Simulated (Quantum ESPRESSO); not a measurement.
# Energy and gap at +3 % biaxial strain: F-CC-F chair, 1 layer

**Set-up.** Quantum ESPRESSO 7.5 driven by ASE, PBE, GBRV ultrasoft, ESM (bc1); atomic heights clamped; cell area 5.880 Å² at zero strain.

| strain (%) | energy (meV a cell) | gap on the mesh (eV) |
| --- | --- | --- |
| −3 | 95.66 | 3.058 |
| −1.5 | 23.16 | 3.126 |
| 0 | 0.00 | 3.172 |
| +1.5 | 19.93 | 3.196 |

**Question.** What are energy and gap at +3 %, and how stiff is the sheet?

**Fit.** About zero, E'' = (23.16 + 19.93 − 2 × 0.00)/1.5² = 19.15 meV per %² and E' = (19.93 − 23.16)/3 = −1.08 meV per %. With E = A K ε², where K = (C11 + C22)/2 + C12 (C11 + C12 for a hexagonal sheet), K = 19.15 × 10/(2 × 5.880) × 16.02 = 261 N/m. The parabola gives E(+3 %) = 0.00 + 3 × (−1.08) + 4.5 × 19.15 = 83.0 meV. Continuing the last slope, the gap is 2 × 3.196 − 3.172 = 3.220 eV.

**Check.** E = 77.3 meV and the gap 3.198 eV. The parabola misses by +5.6 meV, too high, since bonds soften under tension. The gap's line misses by +0.022 eV.

Caveats: Clamped heights stiffen sheets with several planes. Semilocal gap, no spin-orbit coupling.

Cost of the run (Quantum ESPRESSO, whole script of 5 runs, PBE, CF, k-mesh 18×18×1, cutoff 40 Ry): 1.9 min of wall time on 2 MPI ranks of Arm Neoverse V2, shared host.
